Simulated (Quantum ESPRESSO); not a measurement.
# From contact to tunnelling: MgO(001) barriers between V(100) leads, part 2 of 5

Aim: how the conductance falls as the barrier grows, for MgO(001) barriers between V(100) leads.

Quantum ESPRESSO 7.5; plane-wave DFT, PBE, PseudoDojo norm-conserving pseudopotentials.

So far. Step 2 (SCF with pw.x, 1 layer): The run needed 30 iterations to bring the estimated error under 1e-07 Ry; the largest force on any atom, held or free, is 0.83 eV/Å.

## Step 3: Transmission with pwcond.x, 1 layer

Level of this step: transmission by pwcond, lead and junction from one cell; plane-wave DFT, PBE, PseudoDojo norm-conserving pseudopotentials (Quantum ESPRESSO).

prefixt takes both regions from one run: the lead from 0 to bdl, the scattering region from bdl to bds (units of alat). ikind = 1 puts the same lead on both sides. The program's T_tot counts both spins in a run without spin; the tables below give T per spin.

j0.cond.in

```
&inputcond
  outdir = './out'
  prefixt = 'j0.scf'
  tran_file = 'j0.cond.dat'
  bdl = 2.0000000000
  bds = 11.4046822742
  ikind = 1
  ewind = 4.0
  epsproj = 1e-05
  nz1 = 7
  energy0 = 0.4
  denergy = -0.4
/
15
  0.00000000 0.00000000 0.01562500
  0.00000000 0.12500000 0.06250000
  0.00000000 0.25000000 0.06250000
  0.00000000 0.37500000 0.06250000
  0.00000000 0.50000000 0.03125000
  0.12500000 0.12500000 0.06250000
  0.12500000 0.25000000 0.12500000
  0.12500000 0.37500000 0.12500000
  0.12500000 0.50000000 0.06250000
  0.25000000 0.25000000 0.06250000
  0.25000000 0.37500000 0.12500000
  0.25000000 0.50000000 0.06250000
  0.37500000 0.37500000 0.06250000
  0.37500000 0.50000000 0.06250000
  0.50000000 0.50000000 0.01562500
3
```

Started as:

```console
$ OMP_NUM_THREADS=1 mpirun -n 4 pwcond.x -in j0.cond.in > j0.cond.out
```

Log:

```text
[banner, memory and clock lines left out]
Program PWCOND v.7.5 starts

          URL

     ./out/j0.scf.save/

     IMPORTANT: XC functional enforced from input :
     Exchange-correlation= PBE
                           (   1   4   3   4   0   0   0)
     Any further DFT definition will be discarded
     Please, verify this is what you really want

     Reading collected, re-writing distributed wavefunctions

===== INPUT FILE containing all the regions =====

     GEOMETRY:

     lattice parameter (alat)  =       5.6503  a.u.
     the volume                =    2057.2798 (a.u.)^3
     the cross section         =      31.9257 (a.u.)^2
     l of the unit cell        =      11.4047 (alat)
     number of atoms/cell      =           23
     number of atomic types    =            3

     crystal axes: (cart. coord. in units of alat)
               a(1) = (  1.0000  0.0000  0.0000 )
               a(2) = (  0.0000  1.0000  0.0000 )
               a(3) = (  0.0000  0.0000 11.4047 )

   Cartesian axes

     site n.     atom                  positions (alat units)
          1        V      tau(  1)=(  0.0000  0.0000 11.4047  )
          2        V      tau(  2)=(  0.5000  0.5000  0.5000  )
          3        V      tau(  3)=(  0.0000  0.0000  1.0000  )
          4        V      tau(  4)=(  0.5000  0.5000  1.5000  )
          5        V      tau(  5)=(  0.0000  0.0000  2.0000  )
          6        V      tau(  6)=(  0.5000  0.5000  2.5000  )
          7        V      tau(  7)=(  0.0000  0.0000  3.0000  )
          8        V      tau(  8)=(  0.5000  0.5000  3.5000  )
          9        V      tau(  9)=(  0.0000  0.0000  4.0000  )
         10        V      tau( 10)=(  0.5000  0.5000  4.5000  )
         11        O      tau( 11)=(  0.5000  0.5000  5.2023  )
         12        Mg     tau( 12)=(  0.0000  0.0000  5.2023  )
         13        V      tau( 13)=(  0.5000  0.5000  5.9047  )
         14        V      tau( 14)=(  0.0000  0.0000  6.4047  )
         15        V      tau( 15)=(  0.5000  0.5000  6.9047  )
         16        V      tau( 16)=(  0.0000  0.0000  7.4047  )
         17        V      tau( 17)=(  0.5000  0.5000  7.9047  )
         18        V      tau( 18)=(  0.0000  0.0000  8.4047  )
         19        V      tau( 19)=(  0.5000  0.5000  8.9047  )
         20        V      tau( 20)=(  0.0000  0.0000  9.4047  )
         21        V      tau( 21)=(  0.5000  0.5000  9.9047  )
         22        V      tau( 22)=(  0.0000  0.0000 10.4047  )
         23        V      tau( 23)=(  0.5000  0.5000 10.9047  )

     nr1s                      =           32
     nr2s                      =           32
     nr3s                      =          360
     nr1sx                     =           32
     nr2sx                     =           32
     nr3sx                     =          360
     nr1                       =           32
     nr2                       =           32
     nr3                       =          360
     nr1x                      =           32
     nr2x                      =           32
     nr3x                      =          360

 _______________________________
  Radii of nonlocal spheres:

     type       ibeta     ang. mom.          radius (alat units)
       V          1         0                    0.2283
       V          2         0                    0.2318
       V          3         1                    0.2301
       V          4         1                    0.2336
       V          5         2                    0.2938
       V          6         2                    0.2973
       O          1         0                    0.2372
       O          2         0                    0.2389
       O          3         1                    0.2549
       O          4         1                    0.2566
       O          5         2                    0.2248
       Mg         1         0                    0.2035
       Mg         2         0                    0.2035
       Mg         3         1                    0.2726
       Mg         4         1                    0.2743
----- General information -----

--- T calc. with identical leads (ikind=1) ---

     nrx                       =           32
     nry                       =           32
     nz1                       =            7

     energy0               =         4.0E-01
     denergy               =        -4.0E-01
     nenergy               =          3
     ecut2d                =         7.6E+01
     ewind                 =         4.0E+00
     epsproj               =         1.0E-05

     number of k_|| points=   15
                       cryst. coord.
        k(    1) = (   0.0000000   0.0000000), wk =   0.0156250
        k(    2) = (   0.0000000   0.1250000), wk =   0.0625000
        k(    3) = (   0.0000000   0.2500000), wk =   0.0625000
        k(    4) = (   0.0000000   0.3750000), wk =   0.0625000
        k(    5) = (   0.0000000   0.5000000), wk =   0.0312500
        k(    6) = (   0.1250000   0.1250000), wk =   0.0625000
        k(    7) = (   0.1250000   0.2500000), wk =   0.1250000
        k(    8) = (   0.1250000   0.3750000), wk =   0.1250000
        k(    9) = (   0.1250000   0.5000000), wk =   0.0625000
        k(   10) = (   0.2500000   0.2500000), wk =   0.0625000
        k(   11) = (   0.2500000   0.3750000), wk =   0.1250000
        k(   12) = (   0.2500000   0.5000000), wk =   0.0625000
        k(   13) = (   0.3750000   0.3750000), wk =   0.0625000
        k(   14) = (   0.3750000   0.5000000), wk =   0.0625000
        k(   15) = (   0.5000000   0.5000000), wk =   0.0156250
----- Information about left/right lead -----

     nocros                   =           18
     noins                    =           54
     norb                     =           90
     norbf                    =          345
     nrz                      =           63

      iorb      type   ibeta   ang. mom.   m       position (alat)
        1        1       1        0        1   taunew(   1)=(  0.0000  0.0000  0.0000)
        2        1       2        0        1   taunew(   2)=(  0.0000  0.0000  0.0000)
        3        1       3        1        1   taunew(   3)=(  0.0000  0.0000  0.0000)
        4        1       3        1        2   taunew(   4)=(  0.0000  0.0000  0.0000)
        5        1       3        1        3   taunew(   5)=(  0.0000  0.0000  0.0000)
        6        1       4        1        1   taunew(   6)=(  0.0000  0.0000  0.0000)
        7        1       4        1        2   taunew(   7)=(  0.0000  0.0000  0.0000)
        8        1       4        1        3   taunew(   8)=(  0.0000  0.0000  0.0000)
        9        1       5        2        1   taunew(   9)=(  0.0000  0.0000  0.0000)
[...]
322        1       5        2        5   taunew( 322)=(  0.5000  0.5000  8.9047)
      323        1       6        2        1   taunew( 323)=(  0.5000  0.5000  8.9047)
      324        1       6        2        2   taunew( 324)=(  0.5000  0.5000  8.9047)
      325        1       6        2        3   taunew( 325)=(  0.5000  0.5000  8.9047)
      326        1       6        2        4   taunew( 326)=(  0.5000  0.5000  8.9047)
      327        1       6        2        5   taunew( 327)=(  0.5000  0.5000  8.9047)
      328        1       1        0        1   taunew( 328)=(  0.0000  0.0000  9.4047)
      329        1       2        0        1   taunew( 329)=(  0.0000  0.0000  9.4047)
      330        1       3        1        1   taunew( 330)=(  0.0000  0.0000  9.4047)
      331        1       3        1        2   taunew( 331)=(  0.0000  0.0000  9.4047)
      332        1       3        1        3   taunew( 332)=(  0.0000  0.0000  9.4047)
      333        1       4        1        1   taunew( 333)=(  0.0000  0.0000  9.4047)
      334        1       4        1        2   taunew( 334)=(  0.0000  0.0000  9.4047)
      335        1       4        1        3   taunew( 335)=(  0.0000  0.0000  9.4047)
      336        1       5        2        1   taunew( 336)=(  0.0000  0.0000  9.4047)
      337        1       5        2        2   taunew( 337)=(  0.0000  0.0000  9.4047)
      338        1       5        2        3   taunew( 338)=(  0.0000  0.0000  9.4047)
      339        1       5        2        4   taunew( 339)=(  0.0000  0.0000  9.4047)
      340        1       5        2        5   taunew( 340)=(  0.0000  0.0000  9.4047)
      341        1       6        2        1   taunew( 341)=(  0.0000  0.0000  9.4047)
      342        1       6        2        2   taunew( 342)=(  0.0000  0.0000  9.4047)
      343        1       6        2        3   taunew( 343)=(  0.0000  0.0000  9.4047)
      344        1       6        2        4   taunew( 344)=(  0.0000  0.0000  9.4047)
      345        1       6        2        5   taunew( 345)=(  0.0000  0.0000  9.4047)
 ngper, shell number =          193          29
 ngper, n2d =          193          75
---  E-Ef =    0.4000000  k =    0.0000000   0.0000000
---  ie =          1  ik =          1
 Nchannels of the left tip =            5
 Right moving states:
   k1(2pi/a)   k2(2pi/a)   E-Ef (eV)
   0.2223168  -0.0000000   0.4000000
  -0.3681912   0.0000000   0.4000000
  -0.3681912   0.0000000   0.4000000
   0.4688889   0.0000000   0.4000000
   0.4688889   0.0000000   0.4000000
 Left moving states:
   k1(2pi/a)   k2(2pi/a)   E-Ef (eV)
  -0.2223168  -0.0000000   0.4000000
   0.3681912   0.0000000   0.4000000
   0.3681912   0.0000000   0.4000000
  -0.4688889  -0.0000000   0.4000000
  -0.4688889  -0.0000000   0.4000000

 to transmit
 Band j to band i transmissions and reflections:
    j         i     |T_ij|^2    |R_ij|^2

    1 -->     1     0.00308     0.99692
    1 -->     2     0.00000     0.00000
    1 -->     3     0.00000     0.00000
    1 -->     4     0.00000     0.00000
    1 -->     5     0.00000     0.00000
   Total T_j, R_j =    0.00308  0.99692

    2 -->     1     0.00000     0.00000
    2 -->     2     0.00107     0.00599
    2 -->     3     0.00000     0.07316
    2 -->     4     0.00234     0.00504
    2 -->     5     0.00005     0.91235
   Total T_j, R_j =    0.00346  0.99654

    3 -->     1     0.00000     0.00000
    3 -->     2     0.00000     0.07316
    3 -->     3     0.00107     0.00599
    3 -->     4     0.00005     0.91235
    3 -->     5     0.00234     0.00504
   Total T_j, R_j =    0.00346  0.99654

    4 -->     1     0.00000     0.00000
    4 -->     2     0.00150     0.01637
    4 -->     3     0.00003     0.90101
    4 -->     4     0.00342     0.00039
    4 -->     5     0.00000     0.07727
   Total T_j, R_j =    0.00495  0.99505

    5 -->     1     0.00000     0.00000
    5 -->     2     0.00003     0.90102
    5 -->     3     0.00150     0.01637
    5 -->     4     0.00000     0.07727
    5 -->     5     0.00342     0.00039
   Total T_j, R_j =    0.00495  0.99505

E-Ef(ev), T(x2 spins) =    0.4000000   0.0397875
---  E-Ef =    0.0000000  k =    0.0000000   0.0000000
---  ie =          2  ik =          1
 Nchannels of the left tip =            1
 Right moving states:
   k1(2pi/a)   k2(2pi/a)   E-Ef (eV)
   0.1304545  -0.0000000   0.0000000
 Left moving states:
   k1(2pi/a)   k2(2pi/a)   E-Ef (eV)
  -0.1304545  -0.0000000   0.0000000

 to transmit
 Band j to band i transmissions and reflections:
    j         i     |T_ij|^2    |R_ij|^2

    1 -->     1     0.00315     0.99685
   Total T_j, R_j =    0.00315  0.99685

E-Ef(ev), T(x2 spins) =    0.0000000   0.0062907
---  E-Ef =   -0.4000000  k =    0.0000000   0.0000000
---  ie =          3  ik =          1
 Nchannels of the left tip =            1
 Right moving states:
   k1(2pi/a)   k2(2pi/a)   E-Ef (eV)
   0.0385435  -0.0000000  -0.4000000
 Left moving states:
   k1(2pi/a)   k2(2pi/a)   E-Ef (eV)
  -0.0385435  -0.0000000  -0.4000000

 to transmit
 Band j to band i transmissions and reflections:
    j         i     |T_ij|^2    |R_ij|^2

    1 -->     1     0.00320     0.99680
   Total T_j, R_j =    0.00320  0.99680

E-Ef(ev), T(x2 spins) =   -0.4000000   0.0064035
 ngper, shell number =          189          92
 ngper, n2d =          189          80
[... further energies and points left out ...]
---  E-Ef =    0.4000000  k =    0.5000000   0.5000000
---  ie =          1  ik =         15
 Nchannels of the left tip =            2
 Right moving states:
   k1(2pi/a)   k2(2pi/a)   E-Ef (eV)
  -0.4195660  -0.0000000   0.4000000
  -0.4195660  -0.0000000   0.4000000
 Left moving states:
   k1(2pi/a)   k2(2pi/a)   E-Ef (eV)
   0.4195660  -0.0000000   0.4000000
   0.4195660  -0.0000000   0.4000000

 to transmit
 Band j to band i transmissions and reflections:
    j         i     |T_ij|^2    |R_ij|^2

    1 -->     1     0.24707     0.02278
    1 -->     2     0.00000     0.73015
   Total T_j, R_j =    0.24707  0.75293

    2 -->     1     0.00000     0.73015
    2 -->     2     0.24707     0.02278
   Total T_j, R_j =    0.24707  0.75293

E-Ef(ev), T(x2 spins) =    0.4000000   0.9882887
---  E-Ef =    0.0000000  k =    0.5000000   0.5000000
---  ie =          2  ik =         15
 Nchannels of the left tip =            2
 Right moving states:
   k1(2pi/a)   k2(2pi/a)   E-Ef (eV)
   0.4689911  -0.0000000   0.0000000
   0.4689911  -0.0000000   0.0000000
 Left moving states:
   k1(2pi/a)   k2(2pi/a)   E-Ef (eV)
  -0.4689911  -0.0000000   0.0000000
  -0.4689911  -0.0000000   0.0000000

 to transmit
 Band j to band i transmissions and reflections:
    j         i     |T_ij|^2    |R_ij|^2

    1 -->     1     0.24864     0.02262
    1 -->     2     0.00000     0.72873
   Total T_j, R_j =    0.24864  0.75136

    2 -->     1     0.00000     0.72873
    2 -->     2     0.24864     0.02262
   Total T_j, R_j =    0.24864  0.75136

E-Ef(ev), T(x2 spins) =    0.0000000   0.9945764
---  E-Ef =   -0.4000000  k =    0.5000000   0.5000000
---  ie =          3  ik =         15
 Nchannels of the left tip =            2
 Right moving states:
   k1(2pi/a)   k2(2pi/a)   E-Ef (eV)
   0.3423580  -0.0000000  -0.4000000
   0.3423580  -0.0000000  -0.4000000
 Left moving states:
   k1(2pi/a)   k2(2pi/a)   E-Ef (eV)
  -0.3423580  -0.0000000  -0.4000000
  -0.3423580  -0.0000000  -0.4000000

 to transmit
 Band j to band i transmissions and reflections:
    j         i     |T_ij|^2    |R_ij|^2

    1 -->     1     0.26177     0.19030
    1 -->     2     0.00000     0.54793
   Total T_j, R_j =    0.26177  0.73823

    2 -->     1     0.00000     0.54793
    2 -->     2     0.26177     0.19030
   Total T_j, R_j =    0.26177  0.73823

E-Ef(ev), T(x2 spins) =   -0.4000000   1.0470848
   T_tot     0.40000      0.39199E+00
   T_tot     0.00000      0.10176E+01
   T_tot    -0.40000      0.56547E+00

Note: The following floating-point exceptions are signalling: IEEE_UNDERFLOW_FLAG
Note: The following floating-point exceptions are signalling: IEEE_UNDERFLOW_FLAG
Note: The following floating-point exceptions are signalling: IEEE_UNDERFLOW_FLAG
Note: The following floating-point exceptions are signalling: IEEE_UNDERFLOW_FLAG
```

Wall time 2.7 min (4 MPI ranks of Arm Neoverse V2, shared host); peak memory 0.65 GiB; 11 min of CPU time.

Numbers from this step:

* lead channels at the Fermi level, one spin: 2.734
* transmission at the Fermi level, one spin: 0.5088
* conductance: 0.5088 G₀

Per spin; mean over the k mesh across the current. Open channels, zone mean against energy, zero at the Fermi level:

```csv
energy (eV),"open channels, zone mean"
-0.400,2.30
0.000,2.73
0.400,1.80
```

Per spin; mean over the k mesh across the current. The transmission, zone mean by energy, zero at the Fermi level:

```csv
energy (eV),"transmission, zone mean"
-0.400,0.283
0.000,0.509
0.400,0.196
```

At 0.000 eV; k in fractions of b1, b2. Transmission by k point:

```csv
k1,k2,weight,t,channels
0,0,0.01562,0.003145,1
0,0.125,0.0625,0.9989,3
0,0.25,0.0625,1.012,3
0,0.375,0.0625,0.6828,5
0,0.5,0.03125,1.149,4
0.125,0.125,0.0625,0.2046,3
0.125,0.25,0.125,0.7022,3
0.125,0.375,0.125,0.5287,4
0.125,0.5,0.0625,1.22,4
0.25,0.25,0.0625,1.12e-4,1
0.25,0.375,0.125,0.07961,1
0.25,0.5,0.0625,0.04006,2
0.375,0.375,0.0625,0.2301,2
0.375,0.5,0.0625,0.4325,2
0.5,0.5,0.01562,0.4973,2
```

The run is unpolarised; a magnetic state was not tried, may lie lower and would change T.

(Continued in part 3 of 5.)

[Logs are printed without paths, hosts, clocks, repeated set-up lines and the standing remarks that a program may print on its own settings, such as how far it seeks lower states.]

[Hosts, paths, dates, database ids (printed as entryN), source tags and the programs' standing remarks are cut or masked in the printed files.]

[Maps of the electrostatic potential energy from the unnamed code leave out the sawtooth potential of an applied field or a dipole correction, so their vacuum need not be flat; planar profiles and work functions include it.]
